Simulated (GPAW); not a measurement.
# 2H-LaBr2 monolayer in an electric field, part 2 of 2

Wanted: the out-of-plane polarisability of 2H-LaBr2 monolayer.

GPAW 26.7.0; GPAW, PAW setups; layer in a repeated cell with vacuum, relaxation of atoms and in-plane cell (the session's first sound run).

So far. Step 8 (In a field): The dipole is now 0.0424 e Å, against 6.0e-4 in the run without a field.

## Step 9: Field on (continued)

Level of this step: GPAW, PAW setups; slab in vacuum (GPAW).

The electrostatic potential energy of an electron (without an applied field's), less the Fermi level, planar mean by z:

z (Å), electrostatic potential energy of an electron (without an applied field's), less the Fermi level, planar mean (eV) and a bar from the least value:
```
        0        4.0 #############################
        1        4.5 ##############################
        2        4.5 ##############################
        3        4.5 ##############################
        4        4.5 ##############################
        5        4.5 ##############################
        6        4.5 ##############################
        7        4.4 ##############################
        8        2.9 ############################
        9      -10.5 ##############
       10       -3.9 #####################
       11      -22.9 
       12       -3.4 #####################
       13       -9.3 ###############
       14        2.7 ############################
       15        3.4 #############################
       16        3.5 #############################
       17        3.5 #############################
       18        3.5 #############################
       19        3.5 #############################
       20        3.5 #############################
       21        3.5 #############################
```

The dipole is now 0.0848 e Å, against 6.0e-4 in the run without a field.

## Step 10: Field on

Input file run.py:

```python
import json
import numpy as np
from ase import Atoms
from gpaw import GPAW, PW
from gpaw.external import ConstantElectricField

slab = Atoms(
    ['Br', 'La', 'Br'],
    positions=[
        [-0.00000, 2.39625, 9.00000],
        [0.00000, -0.00000, 10.90262],
        [-0.00000, 2.39625, 12.80525]],
    cell=[[4.15043, -0.0, 0.0], [-2.07522, 3.59438, 0.0], [0.0, 0.0, 21.8052]],
    pbc=[True, True, False])

slab.calc = GPAW(mode=PW(400), xc='PBE', kpts={'size': (9, 9, 1), 'gamma': True},
                 occupations={'name': 'fermi-dirac', 'width': 0.05}, nbands='160%',
                 convergence={'density': 1e-05}, maxiter=200,
                 poissonsolver={'dipolelayer': 'xy'},
                 external=ConstantElectricField(0.3, [0, 0, 1]),
                 symmetry={'tolerance': 1e-3}, txt='slab.txt')
result = {}
energy = slab.get_potential_energy()
fermi = slab.calc.get_fermi_level()
v = slab.calc.get_electrostatic_potential().mean((0, 1)) - fermi
n = slab.calc.get_pseudo_density().mean((0, 1))
L = slab.cell[2, 2]
z = np.arange(len(v)) * L / len(v)
low, high = slab.positions[:, 2].min(), slab.positions[:, 2].max()
below, above = np.interp([low - 6.8, high + 6.8], z, v)
slopes = [np.interp(x, z, np.gradient(v, z)) for x in (low - 6.8, high + 6.8)]
eps = np.array([[slab.calc.get_eigenvalues(k, s) for k in range(len(slab.calc.get_ibz_k_points()))]
                for s in range(slab.calc.get_number_of_spins())]) - fermi
top, bottom = eps[eps < 0].max(), eps[eps > 0].min()
dipole = slab.get_dipole_moment()[2]
print(f'energy {energy:.4f} eV, Fermi level {fermi:.4f} eV, dipole {dipole:.5f} e A')
print(f'potential 6.8 A off the faces, from the Fermi level: lower {below:.4f} eV, upper {above:.4f} eV')
print(f'slope of the potential there: lower {slopes[0]:.5f}, upper {slopes[1]:.5f} eV/A')
print(f'nearest levels on the mesh: {top:.4f} and {bottom:.4f} eV')
print('magnetic moment', round(slab.get_magnetic_moment(), 3))
result.update(energy=energy, fermi=fermi, dipole=dipole, below=below, above=above, slopes=slopes, edges=[top, bottom],
              z=z.tolist(), v=v.tolist(), n=n.tolist(), positions=slab.positions.tolist(),
              forces=slab.get_forces(apply_constraint=False).tolist(), moments=slab.get_magnetic_moments().tolist())
json.dump(result, open('result.json', 'w'))
```

Launch:

```bash
OMP_NUM_THREADS=1 OPENBLAS_NUM_THREADS=1 python run.py
```

Log:

```text
energy -13.2201 eV, Fermi level -0.8524 eV, dipole 0.12728 e A
potential 6.8 A off the faces, from the Fermi level: lower 4.7645 eV, upper 3.2199 eV
slope of the potential there: lower 0.00018, upper 0.00017 eV/A
nearest levels on the mesh: -0.0149 and 0.0139 eV
magnetic moment 0.0
```

It took 69 s on 1 thread of AMD EPYC 7B13 (Zen 3), shared host; peak memory 0.38 GiB.

Electrostatic potential energy of an electron (without an applied field's), less the Fermi level, planar mean against z:

```tsv
z (Å)	electrostatic potential energy of an electron (without an applied field's), less the Fermi level, planar mean (eV)
0	3.99
1	4.76
2	4.76
3	4.76
4	4.76
5	4.76
6	4.76
7	4.69
8	3.11
9	-10.3
10	-3.85
11	-22.9
12	-3.52
13	-9.50
14	2.42
15	3.19
16	3.22
17	3.22
18	3.22
19	3.22
20	3.22
21	3.22
```

The dipole is now 0.127 e Å, against 6.0e-4 in the run without a field.

## Step 11: The series

The members are put on one axis.

This step: induced dipole against applied field (GPAW 26.7.0).

Dipole along the normal against field:

```tsv
field (V/Å)	dipole along the normal (e·Å)
-0.200	-0.0848
-0.100	-0.0424
-0.050	-0.0212
0.000	6.0e-4
0.050	0.0212
0.100	0.0424
0.200	0.0848
0.300	0.127
```

## Step 12: A changed run

One more run, with changed settings.

This step: GPAW, PAW setups; slab in vacuum (GPAW 26.7.0).

run.py: that of step 10 with these lines changed.

```diff
@@ -3,4 +3,3 @@
 from ase import Atoms
-from gpaw import GPAW, PW
-from gpaw.external import ConstantElectricField
+from gpaw import GPAW
 
@@ -15,7 +14,6 @@
 
-slab.calc = GPAW(mode=PW(400), xc='PBE', kpts={'size': (9, 9, 1), 'gamma': True},
+slab.calc = GPAW(mode='fd', h=0.4, xc='PBE', kpts={'size': (9, 9, 1), 'gamma': True},
                  occupations={'name': 'fermi-dirac', 'width': 0.05}, nbands='160%',
-                 convergence={'density': 1e-05}, maxiter=200,
+                 convergence={'density': 1e-05}, maxiter=50,
                  poissonsolver={'dipolelayer': 'xy'},
-                 external=ConstantElectricField(0.3, [0, 0, 1]),
                  symmetry={'tolerance': 1e-3}, txt='slab.txt')
```

Log:

```text
energy -8.1281 eV, Fermi level -4.4835 eV, dipole 0.00065 e A
potential 6.8 A off the faces, from the Fermi level: lower 4.4874 eV, upper 4.4795 eV
slope of the potential there: lower -0.00000, upper 0.00000 eV/A
nearest levels on the mesh: -0.0184 and 0.0226 eV
magnetic moment 0.0
```

It took 14 s on 1 thread; peak memory 0.16 GiB.

The run finished. A setting was moved off its sound value on purpose, so it serves as a test and not as the result.

The fault put into the input: a grid far too coarse (mode = "fd" and h = 0.4).

The two runs compared:

```tsv
quantity	this run	sound run	difference
upper work function (eV)	4.4795	3.9831	0.496
lower work function (eV)	4.4874	3.9911	0.496
```

The two runs differ clearly in the upper work function: 4.48 eV against 3.98 eV.

## Step 13: Outcome

| Quantity | Value |
| --- | --- |
| work function, upper and lower face | 3.983 and 3.991 eV |
| dipole along the normal | 6.0e-4 e Å |
| induced dipole per field | 0.424 e Å per V/Å |
| out-of-plane polarisability per area, α/(ε0 A) | 5.15 Å |

What this shows: The field induces 0.424 e Å per V/Å, a polarisable thickness α/(ε0 A) of 5.15 Å beside 3.81 Å between the outermost nuclei. A perfect conductor would give the distance between its two image planes; a dielectric of thickness t gives t(1 - 1/ε). The induced dipole is linear in the field over this range. The small printed dipole stands for a step of -7.2 meV from the lower to the upper face, and the probes find -7.9 meV; values this small are near the numerical noise of both. The cell holds an odd number of electrons, so without spin polarisation it must come out metallic and without a moment, whatever its true state. The layer's cell and atoms come from the relaxation; spin-orbit coupling and temperature are left out.

[Logs are printed without paths, hosts, clocks, repeated set-up lines and the standing remarks that a program may print on its own settings, such as how far it seeks lower states.]

[Hosts, paths, dates, database ids (printed as entryN), source tags and the programs' standing remarks are cut or masked in the printed files.]
